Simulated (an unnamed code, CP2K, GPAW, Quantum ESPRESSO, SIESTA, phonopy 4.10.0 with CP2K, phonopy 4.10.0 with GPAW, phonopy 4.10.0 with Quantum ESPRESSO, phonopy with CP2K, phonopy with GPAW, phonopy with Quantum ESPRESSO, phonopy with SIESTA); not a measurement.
## YGaTe3 (Pm-3m): frozen phonons in the unit cell

Is this structure of YGaTe3 (Pm-3m) stable at the zone centre, and do the programs agree?

Program: Quantum ESPRESSO 7.5. Level of theory: DFT LDA, scalar-relativistic, plane waves, JTH PAW pseudopotentials (first level). Results are calculated unless marked as measured.

This is a report of a sequence of runs, with most program output left out.

The structure was built from a prototype and need not be the compound's stable phase.

## 1. The starting structure

The structure is cubic, space group Pm-3m (No. 221). The conventional cell has a = 5.490 Å, b = 5.490 Å, c = 5.490 Å, α = 90.00°, β = 90.00°, γ = 90.00°. Y has 12 Te at 3.88 Å nearest. Nearest to Ga lie 6 Te at 2.75 Å. Nearest to Te lie 2 Ga at 2.75 Å and 4 Y at 3.88 Å. Farther neighbours and most contacts between anions are not listed.

Coordinates:

```
Y Ga Te
1.0
     5.49020    0.00000    0.00000
     0.00000    5.49020    0.00000
     0.00000    0.00000    5.49020
Y Ga Te
1 1 3
Direct
  0.00000 0.00000 0.00000
  0.50000 0.50000 0.50000
  0.50000 0.50000 0.00000
  0.50000 0.00000 0.50000
  0.00000 0.50000 0.50000
```

## 2. A first look

A cheap run with smearing and empty bands tells whether the crystal has a gap, which sets the smearing width and the k meshes later on.

This step: DFT LDA, scalar-relativistic, plane waves, PAW; PAW set soft_1 (unnamed code).

The input, input.yaml:

```yaml
crystal:
  lattice:
    - [5.4902, 0.0, 0.0]
    - [0.0, 5.4902, 0.0]
    - [0.0, 0.0, 5.4902]
  atoms:
    - { symbol: "Y", position: [0.0, 0.0, 0.0] }
    - { symbol: Ga, position: [0.5, 0.5, 0.5] }
    - { symbol: Te, position: [0.5, 0.5, 0.0] }
    - { symbol: Te, position: [0.5, 0.0, 0.5] }
    - { symbol: Te, position: [0.0, 0.5, 0.5] }
kpoints:
  mp_grid: { grid: [4, 4, 4] }
hamiltonian:
  xc: lda
  pseudopotentials: { kind: paw, paw: { folder: soft_1 }, xc_functional: pbe }
scf:
  occupations: { method: gaussian, width: 0.1 }
output:
  forces: true
  stress: true
  eigenvalues: true
```

On the command line:

```bash
> dft run input.yaml --threads 4 --pin off --max-ram 9216MiB --backend cpu --events-out ev --progress --plain --runs-dir out
```

Run time: 1.5 s. Hardware: 4 threads of Arm Neoverse V2, shared host; peak memory 0.49 GiB; 5.2 s of CPU time.

Worked out from the results:

```
pressure          : -6.289 GPa
volume per atom   : 33.10 Å³
gap on the k-mesh : 0 eV
```

No gap opens on this mesh, so smearing is kept; the start stands at -6.3 GPa.

## 3. The level's own cell, Quantum ESPRESSO LDA

A level has its own equilibrium cell, which is sought here; levels that aren't relaxed below take the first one's cell. Plane waves with JTH PAW potentials: the basis doesn't move with the atoms and converges with the cutoff.

This step: DFT LDA, scalar-relativistic, plane waves, JTH PAW pseudopotentials (Quantum ESPRESSO 7.5).

The input, relax.py:

```python
import os
import numpy as np
from ase.io import read, write
from ase.calculators.espresso import Espresso, EspressoProfile
from ase.constraints import FixSymmetry
from ase.optimize import BFGS
from ase.filters import FrechetCellFilter

def calculator(label):
    return Espresso(profile=EspressoProfile(command='mpirun -n 4 pw.x -nk 4', pseudo_dir=os.path.abspath('pseudo')), directory=label,
                    pseudopotentials={'Y': 'Y.upf', 'Ga': 'Ga.upf', 'Te': 'Te.upf'}, kpts=(8, 8, 8),
                    input_data=dict(ecutwfc=68.0, ecutrho=340.0, occupations='smearing', smearing='fd', degauss=0.00735, conv_thr=1e-10,
                                    mixing_beta=0.7, electron_maxstep=200, tprnfor=True, tstress=True, disk_io='none'))

atoms = read('POSCAR')
atoms.set_constraint(FixSymmetry(atoms, symprec=1e-3))
atoms.calc = calculator('relax')
opt = BFGS(FrechetCellFilter(atoms), trajectory='relax.traj')
if not opt.run(fmax=0.002, steps=80):
    raise RuntimeError('relaxation not converged')
print('cell', atoms.cell.cellpar().round(4), 'volume per atom', round(atoms.get_volume() / len(atoms), 4))
```

The input, POSCAR:

```
Y  Ga Te
 1.0000000000000000
     5.4901999999999997    0.0000000000000000    0.0000000000000000
     0.0000000000000000    5.4901999999999997    0.0000000000000000
     0.0000000000000000    0.0000000000000000    5.4901999999999997
 Y   Ga  Te 
   1   1   3
Direct
  0.0000000000000000  0.0000000000000000  0.0000000000000000
  0.4999999999999999  0.4999999999999999  0.4999999999999999
  0.4999999999999999  0.4999999999999999  0.0000000000000000
  0.4999999999999999  0.0000000000000000  0.4999999999999999
  0.0000000000000000  0.4999999999999999  0.4999999999999999
```

On the command line:

```bash
> python relax.py
```

The steps of the relaxation:

```csv
step,energy less that of the first step (eV),volume (Å³)
1,0.0000,165.49
2,-0.0655,163.71
3,-0.4776,145.20
4,-0.4821,142.86
5,-0.4823,143.24
```

```csv
"conventional cell, symmetrised",before,after,change
a (Å),5.490,5.232,-4.7 %
b (Å),5.490,5.232,-4.7 %
c (Å),5.490,5.232,-4.7 %
volume (Å³/atom),33.10,28.65,-13.4 %
```

The relaxed structure:

```
Y Ga Te
1.0
     5.23229    0.00000    0.00000
     0.00000    5.23229    0.00000
     0.00000    0.00000    5.23229
Y Ga Te
1 1 3
Direct
  0.00000 0.00000 0.00000
  0.50000 0.50000 0.50000
  0.50000 0.50000 0.00000
  0.50000 0.00000 0.50000
  0.00000 0.50000 0.50000
```

Numbers from this step:

```
volume per atom : 28.65 Å³
```

The cutoff is raised for this step, since the stress converges more slowly than the forces and a low one would shrink the cell.

## 4. Displaced cells, Quantum ESPRESSO LDA (own cell)

At the zone centre all cells move alike, so single atoms of the unit cell are moved, by 0.02 Å along the few directions that symmetry leaves unlike.

The input, forces.py:

```python
import os
import numpy as np
from ase.io import read, write
from ase.calculators.espresso import Espresso, EspressoProfile
from glob import glob

def calculator(label):
    return Espresso(profile=EspressoProfile(command='mpirun -n 4 pw.x -nk 4', pseudo_dir=os.path.abspath('pseudo')), directory=label,
                    pseudopotentials={'Y': 'Y.upf', 'Ga': 'Ga.upf', 'Te': 'Te.upf'}, kpts=(8, 8, 8),
                    input_data=dict(ecutwfc=50.0, ecutrho=250.0, occupations='smearing', smearing='fd', degauss=0.00735, conv_thr=1e-10,
                                    mixing_beta=0.7, electron_maxstep=200, tprnfor=True, tstress=False, disk_io='none'))

forces = []
for name in sorted(glob('POSCAR-*')):
    atoms = read(name, format='vasp')
    atoms.calc = calculator(name.replace('POSCAR', 'disp'))
    forces.append(atoms.get_forces())
    print(name, 'energy', round(atoms.get_potential_energy(), 6), 'eV  largest force', round(float(abs(forces[-1]).max()), 5), 'eV/A', flush=True)
np.save('forces.npy', np.array(forces))
```

The input, POSCAR:

```
Y  Ga Te
 1.0000000000000000
     5.2322858000000005    0.0000000000000000    0.0000000000000000
     0.0000000000000000    5.2322858000000005    0.0000000000000000
     0.0000000000000000    0.0000000000000000    5.2322858000000005
 Y   Ga  Te 
   1   1   3
Direct
  0.0000000000000000  0.0000000000000000  0.0000000000000000
  0.5000000000000000  0.5000000000000000  0.5000000000000000
  0.5000000000000000  0.5000000000000000  0.0000000000000000
  0.5000000000000000  0.0000000000000000  0.5000000000000000
  0.0000000000000000  0.5000000000000000  0.5000000000000000
```

The input, displace.py:

```python
import phonopy
from phonopy.interface.calculator import read_crystal_structure, write_supercells_with_displacements

cell, info = read_crystal_structure('POSCAR', interface_mode='vasp')
ph = phonopy.Phonopy(cell, supercell_matrix=[1, 1, 1], primitive_matrix='P')
ph.generate_displacements(distance=0.02)
write_supercells_with_displacements('vasp', ph.supercell, ph.supercells_with_displacements)
ph.save('phonopy_disp.yaml')
print(len(ph.supercells_with_displacements), 'displaced supercells of', len(ph.supercell), 'atoms')
```

On the command line:

```bash
> python displace.py
> python forces.py
```

The largest force components lie between 0.054 and 0.17 eV/Å. The forces are taken at 50 Ry, well under the cutoff of the relaxation, so they carry a larger basis error.

## 5. From forces to phonons, Quantum ESPRESSO LDA (own cell)

Forces over shifts give the constants, symmetry fills in the rest, and the drift of the forces is removed so that the acoustic modes vanish at Γ.

The input, phonons.py:

```python
import numpy as np
import phonopy

ph = phonopy.load('phonopy_disp.yaml', produce_fc=False, is_nac=False)
f = np.load('forces.npy')
ph.forces = f - f.mean(axis=1, keepdims=True)
ph.produce_force_constants()
ph.symmetrize_force_constants()
ph.run_qpoints([[0, 0, 0]])
print('THz', np.round(ph.qpoints.frequencies[0], 3))
ph.set_irreps([0, 0, 0], degeneracy_tolerance=0.05)
ph.show_irreps()
```

On the command line:

```bash
> python phonons.py
```

Worked out from the results:

```yaml
highest_optical_zone_centre_mode_no_lo_to_term: 221.7 cm⁻¹
lowest_optical_zone_centre_mode: -109.2 cm⁻¹
```

No LO-TO term; unit eigenvectors of the mass-weighted matrix. The modes at Γ (shares of kinetic energy by element, %) (negative means imaginary):

```csv
mode,frequency (cm⁻¹),symmetry,Y %,Ga %,Te %
1,-109.2,T1u,71,1,29
2,-109.2,T1u,71,1,29
3,-109.2,T1u,71,1,29
4,-85.6,T2u,0,0,100
5,-85.6,T2u,0,0,100
6,-85.6,T2u,0,0,100
7,0.0,T1u,16,13,71
8,0.0,T1u,16,13,71
9,0.0,T1u,16,13,71
10,39.8,T1u,13,41,46
11,39.8,T1u,13,41,46
12,39.8,T1u,13,41,46
13,221.7,T1u,0,46,54
14,221.7,T1u,0,46,54
15,221.7,T1u,0,46,54
```

Displacements in mode 1 (-109.2 cm⁻¹), the largest set to 1:
```
Y1   0.09 -0.91  1.00
Ga2  0.01 -0.11  0.13
Te3 -0.03  0.34 -0.01
Te4 -0.03  0.01 -0.38
Te5  0.00  0.34 -0.38
```

Displacements in mode 15 (221.7 cm⁻¹), the largest set to 1:
```
Y1   0.00  0.00 -0.01
Ga2  0.00 -0.16 -1.00
Te3  0.00 -0.02  0.79
Te4  0.00  0.13 -0.12
Te5  0.00 -0.02 -0.12
```

The lowest optical mode at Γ is imaginary, 109i cm⁻¹.

## 6. Relaxing the cell, GPAW LDA

A level has its own equilibrium cell, which is sought here; levels that aren't relaxed below take the first one's cell. Plane waves don't move with the atoms and converge with the cutoff; the PAW setups add fixed atomic parts.

This step: DFT LDA, scalar-relativistic, plane waves, GPAW PAW setups (GPAW 26.7.0).

The input, relax.py:

```python
import os
import numpy as np
from ase.io import read, write
from gpaw import GPAW, PW, FermiDirac
from ase.constraints import FixSymmetry
from ase.optimize import BFGS
from ase.filters import FrechetCellFilter

def calculator(label):
    return GPAW(mode=PW(650), xc='LDA', kpts={'size': (8, 8, 8), 'gamma': True}, occupations=FermiDirac(0.1),
                convergence={'forces': 1e-4, 'density': 1e-7}, maxiter=200, txt=label + '.txt')

atoms = read('POSCAR')
atoms.set_constraint(FixSymmetry(atoms, symprec=1e-3))
atoms.calc = calculator('relax')
opt = BFGS(FrechetCellFilter(atoms), trajectory='relax.traj')
if not opt.run(fmax=0.002, steps=80):
    raise RuntimeError('relaxation not converged')
print('cell', atoms.cell.cellpar().round(4), 'volume per atom', round(atoms.get_volume() / len(atoms), 4))
```

POSCAR is that of step 4.

On the command line:

```bash
> mpirun -n 4 gpaw python relax.py
```

Little changed from the start: no atom moved by 0.005 Å and no cell edge by 0.1 %.

Worked out from the results:

```yaml
volume_per_atom: 28.58 Å³
```

Its volume is 0.2 % below that of the first level. The cutoff is raised for this step, since the stress converges more slowly than the forces and a low one would shrink the cell.

## 7. Displaced cells, GPAW LDA (own cell)

The input, forces.py:

```python
import os
import numpy as np
from ase.io import read, write
from gpaw import GPAW, PW, FermiDirac
from glob import glob
from ase.parallel import parprint, world

def calculator(label):
    return GPAW(mode=PW(600), xc='LDA', kpts={'size': (8, 8, 8), 'gamma': True}, occupations=FermiDirac(0.1),
                convergence={'forces': 1e-4, 'density': 1e-7}, maxiter=200, txt=label + '.txt')

forces = []
for name in sorted(glob('POSCAR-*')):
    atoms = read(name, format='vasp')
    atoms.calc = calculator(name.replace('POSCAR', 'disp'))
    forces.append(atoms.get_forces())
    parprint(name, 'energy', round(atoms.get_potential_energy(), 6), 'eV  largest force', round(float(abs(forces[-1]).max()), 5), 'eV/A', flush=True)
if world.rank == 0:
    np.save('forces.npy', np.array(forces))
```

The input, POSCAR:

```
Y  Ga Te
 1.0000000000000000
     5.2281971000000000    0.0000000000000000    0.0000000000000000
     0.0000000000000000    5.2281971000000000    0.0000000000000000
     0.0000000000000000    0.0000000000000000    5.2281971000000000
 Y   Ga  Te 
   1   1   3
Direct
  0.0000000000000000  0.0000000000000000  0.0000000000000000
  0.5000000000000000  0.5000000000000000  0.5000000000000000
  0.5000000000000000  0.5000000000000000  0.0000000000000000
  0.5000000000000000  0.0000000000000000  0.5000000000000000
  0.0000000000000000  0.5000000000000000  0.5000000000000000
```

displace.py is that of step 4.

On the command line:

```bash
> python displace.py
> mpirun -n 4 gpaw python forces.py
```

Numbers from this step:

* net force left over, by displaced cell: 0, 0, 0 eV/Å

The largest force components lie between 0.054 and 0.18 eV/Å.

## 8. Force constants by phonopy, GPAW LDA (own cell)

phonons.py is that of step 5.

On the command line:

```bash
> python phonons.py
```

Numbers from this step:

- highest optical zone-centre mode (no LO-TO term): 224.7 cm⁻¹
- lowest optical zone-centre mode: -109.4 cm⁻¹

No LO-TO term; unit eigenvectors of the mass-weighted matrix. Modes at Γ, with each element's share of the kinetic energy (negative means imaginary):

```csv
mode,frequency (cm⁻¹),symmetry,Y %,Ga %,Te %
1,-109.4,T1u,70,1,29
2,-109.4,T1u,70,1,29
3,-109.4,T1u,70,1,29
4,-84.7,T2u,0,0,100
5,-84.7,T2u,0,0,100
6,-84.7,T2u,0,0,100
7,0.0,T1u,16,13,71
8,0.0,T1u,16,13,71
9,0.0,T1u,16,13,71
10,41.2,T1u,13,40,47
11,41.2,T1u,13,40,47
12,41.2,T1u,13,40,47
13,224.7,T1u,0,46,54
14,224.7,T1u,0,46,54
15,224.7,T1u,0,46,54
```

The highest optical mode goes from 222 cm⁻¹ in the first level to 225 cm⁻¹, in a cell 0.2 % smaller, which alone would push it that way.

## 9. Side by side: Quantum ESPRESSO LDA JTH PAW 50 (own cell) and GPAW LDA 600 (own cell)

Both runs label their modes, so like is set beside like.

Numbers from this step:

* root-mean-square difference: 1.73 cm⁻¹
* largest difference: 3.04 cm⁻¹

Optical modes, paired by symmetry label. Frequencies side by side, by row:

```csv
q (reciprocal lattice),mode,Quantum ESPRESSO LDA JTH PAW 50 (own cell) (cm⁻¹),GPAW LDA 600 (own cell) (cm⁻¹)
0 0 0,1,-109.2,-109.4
0 0 0,2,-109.2,-109.4
0 0 0,3,-109.2,-109.4
0 0 0,4,-85.56,-84.74
0 0 0,5,-85.56,-84.74
0 0 0,6,-85.56,-84.74
0 0 0,10,39.77,41.19
0 0 0,11,39.77,41.19
0 0 0,12,39.77,41.19
0 0 0,13,221.7,224.7
0 0 0,14,221.7,224.7
0 0 0,15,221.7,224.7
```

The largest difference on the solved modes is 3.0 cm⁻¹, 1.4 % of the first level's highest frequency, on a mode that goes from 222 to 225 cm⁻¹.

## 10. Forces on displaced atoms, CP2K LDA DZVP-MOLOPT-SR-GTH

Gaussian orbitals (DZVP-MOLOPT-SR-GTH) carry the states and a plane-wave grid the density; both limit the forces.

This step: DFT LDA, Gaussian and plane waves, DZVP-MOLOPT-SR-GTH basis, GTH pseudopotentials (CP2K 2026.2).

The input, forces.py:

```python
import os
import numpy as np
from ase.io import read, write
from ase.units import Rydberg
from ase.calculators.cp2k import CP2K
from glob import glob

INP = '''&FORCE_EVAL
 &DFT
  &XC
   &XC_FUNCTIONAL PADE
   &END
  &END
  &MGRID
   REL_CUTOFF 60
  &END
  &QS
   EPS_DEFAULT 1E-12
  &END
  &KPOINTS
   SCHEME MONKHORST-PACK 8 8 8
   GAMMA_CENTERED T
  &END
  &SCF
   EPS_SCF 2E-8
   SCF_GUESS ATOMIC
   ADDED_MOS 10
   &DIAGONALIZATION
   &END
   &MIXING
    METHOD BROYDEN_MIXING
    ALPHA 0.2
    NBUFFER 10
   &END
   &SMEAR
    METHOD FERMI_DIRAC
    ELECTRONIC_TEMPERATURE 1160
   &END
  &END
 &END
&END'''

def calculator(label):
    return CP2K(command='mpirun -n 4 cp2k.psmp -s', label=label, xc=None, basis_set='DZVP-MOLOPT-SR-GTH', basis_set_file='BASIS_MOLOPT',
                potential_file='GTH_POTENTIALS', pseudo_potential='GTH-PADE', cutoff=1200 * Rydberg, max_scf=200,
                stress_tensor=False, print_level='MEDIUM', inp=INP)

forces = []
for name in sorted(glob('POSCAR-*')):
    atoms = read(name, format='vasp')
    atoms.calc = calculator(name.replace('POSCAR', 'disp'))
    forces.append(atoms.get_forces())
    print(name, 'energy', round(atoms.get_potential_energy(), 6), 'eV  largest force', round(float(abs(forces[-1]).max()), 5), 'eV/A', flush=True)
    atoms.calc.close()
np.save('forces.npy', np.array(forces))
```

The input, POSCAR:

```
Y  Ga Te
 1.0000000000000000
     5.2322858000000005    0.0000000000000000    0.0000000000000000
     0.0000000000000000    5.2322858000000005    0.0000000000000000
     0.0000000000000000    0.0000000000000000    5.2322858000000005
 Y   Ga  Te 
   1   1   3
Direct
  0.0000000000000000  0.0000000000000000  0.0000000000000000
  0.5000000000000000  0.5000000000000000  0.5000000000000000
  0.5000000000000000  0.5000000000000000  0.0000000000000000
  0.5000000000000000  0.0000000000000000  0.5000000000000000
  0.0000000000000000  0.5000000000000000  0.5000000000000000
```

displace.py is that of step 7.

On the command line:

```bash
> python displace.py
> python forces.py
```

Numbers from this step:

```
net force left over, by displaced cell : 0, 7.00e-5, 0 eV/Å
```

The largest force components lie between 0.055 and 0.18 eV/Å.

## 11. From forces to phonons, CP2K LDA DZVP-MOLOPT-SR-GTH

phonons.py is that of step 8.

On the command line:

```bash
> python phonons.py
```

Worked out from the results:

```yaml
highest_optical_zone_centre_mode_no_lo_to_term: 223.3 cm⁻¹
lowest_optical_zone_centre_mode: -110.2 cm⁻¹
```

No LO-TO term; unit eigenvectors of the mass-weighted matrix. Modes at Γ, with each element's share of the kinetic energy (negative means imaginary):

```csv
mode,frequency (cm⁻¹),symmetry,Y %,Ga %,Te %
1,-110.2,T1u,71,1,28
2,-110.2,T1u,71,1,28
3,-110.2,T1u,71,1,28
4,-85.2,T2u,0,0,100
5,-85.2,T2u,0,0,100
6,-85.2,T2u,0,0,100
7,0.0,T1u,16,13,71
8,0.0,T1u,16,13,71
9,0.0,T1u,16,13,71
10,45.9,T1u,12,41,46
11,45.9,T1u,12,41,46
12,45.9,T1u,12,41,46
13,223.3,T1u,0,45,55
14,223.3,T1u,0,45,55
15,223.3,T1u,0,45,55
```

The highest optical mode goes from 221.7 cm⁻¹ in the first level to 223.3 cm⁻¹ in the same cell.

## 12. The two compared: Quantum ESPRESSO LDA JTH PAW 50 (own cell) and CP2K LDA DZVP-MOLOPT-SR-GTH 1200

Numbers from this step:

- root-mean-square difference: 3.21 cm⁻¹
- largest difference: 6.12 cm⁻¹

Optical modes, paired by symmetry label. Frequencies side by side, by row:

```csv
q (reciprocal lattice),mode,Quantum ESPRESSO LDA JTH PAW 50 (own cell) (cm⁻¹),CP2K LDA DZVP-MOLOPT-SR-GTH 1200 (cm⁻¹)
0 0 0,1,-109.2,-110.2
0 0 0,2,-109.2,-110.2
0 0 0,3,-109.2,-110.2
0 0 0,4,-85.56,-85.18
0 0 0,5,-85.56,-85.18
0 0 0,6,-85.56,-85.18
0 0 0,10,39.77,45.89
0 0 0,11,39.77,45.89
0 0 0,12,39.77,45.89
0 0 0,13,221.7,223.3
0 0 0,14,221.7,223.3
0 0 0,15,221.7,223.3
```

The largest difference on the solved modes is 6.1 cm⁻¹, 2.8 % of the first level's highest frequency, on a mode that goes from 40 to 46 cm⁻¹.

(Continued in part 2 of 2.)

[Host names and launcher messages were left out of these logs when they were recorded.]

[Logs are printed without paths, hosts, clocks, repeated set-up lines and the standing remarks that a program may print on its own settings, such as how far it seeks lower states.]

[Hosts, paths, dates, database ids (printed as entryN), source tags and the programs' standing remarks are cut or masked in the printed files.]
